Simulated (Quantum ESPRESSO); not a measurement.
## AlAs, zinc blende: band edges under a change of volume

How fast do the gaps move when the cell is scaled evenly?

Calculated with Quantum ESPRESSO 7.5, LDA, GBRV 1.5 ultrasoft potentials, cutoff 680 eV, Fermi–Dirac smearing 0.02 eV, k-mesh 9×9×9, no spin polarisation, no spin-orbit coupling in one row; meshes follow the cell at fixed spacing.

Reference cell, relaxed at zero pressure with LDA (F-43m): a = 3.9852 Å, b = 3.9852 Å, c = 3.9852 Å, α = 60.00°, β = 60.00°, γ = 60.00°.

```csv
atom,x,y,z
As,0.7500,0.7500,0.7500
Al,0.0000,0.0000,0.0000
```

Levels are read on the k-mesh and along lines from Γ to X = (0.5, 0, 0.5), L = (0.5, 0.5, 0.5), K = (0.375, 0.375, 0.75) and W = (0.5, 0.25, 0.75) in the reciprocal basis of this cell (the letters only name these points), and count from the highest filled level.

| ln(V/V0) | gap (eV) | direct gap at Γ (eV) | lowest empty at X (eV) | lowest empty at L (eV) | lowest empty at K (eV) |
| --- | --- | --- | --- | --- | --- |
| −0.0619 | 1.198 | 2.427 | 1.198 | 2.273 | 2.090 |
| −0.0202 | 1.275 | 2.090 | 1.275 | 2.113 | 2.118 |
| 0.0000 | 1.311 | 1.930 | 1.311 | 2.037 | 2.129 |
| 0.0198 | 1.343 | 1.775 | 1.343 | 1.962 | 2.138 |
| 0.0392 | 1.375 | 1.625 | 1.375 | 1.891 | 2.146 |
| 0.0583 | 1.404 | 1.480 | 1.404 | 1.822 | 2.153 |

**Question.** Fit the lowest empty level at X and give it at ln(V/V0) = −0.0408, a row left out above.

A straight line through the 6 rows: the means are 0.005867 for ln(V/V0) and 1.3177 for the level, Σ(Δx)² = 0.009361 and ΣΔxΔy = 0.01605, so the slope is 0.01605/0.009361 = 1.7148 and the intercept 1.3177 − (1.7148)(0.005867) = 1.3076.

The slope is the volume deformation potential of this gap, 1.71 eV, as a mean over the range. The line gives 1.238 eV. The run itself gives 1.238 eV, so the estimate misses by 0.000 eV, a rounding's worth.

The gap lies below the direct one at Γ in every row. Semilocal functionals give gaps that are too small, and the error differs from valley to valley, so the order of close valleys can be wrong too. Spin-orbit coupling, left out here, splits the valence top by 0.1 eV or more with such elements and lowers the gap.

Measured cost of this study's runs, whether or not they are used above (Quantum ESPRESSO's pw.x, LDA, AlAs, 2 atoms, cutoff 680.3 eV), all on 4 MPI ranks of Intel Xeon at 2.60GHz (Ice Lake), shared host:

| run | k-mesh | runs | wall time |
| --- | --- | --- | --- |
| cell relaxation | 9×9×9 | 1 | 7.9 s |
| relaxation of atoms and bands at fixed density | 9×9×9 | 4 | 8.7 to 8.8 s each |
| relaxation of atoms and bands at fixed density | 8×8×8 | 3 | 8.5 s each |

[Logs are printed without paths, hosts, clocks, repeated set-up lines and the standing remarks that a program may print on its own settings, such as how far it seeks lower states.]
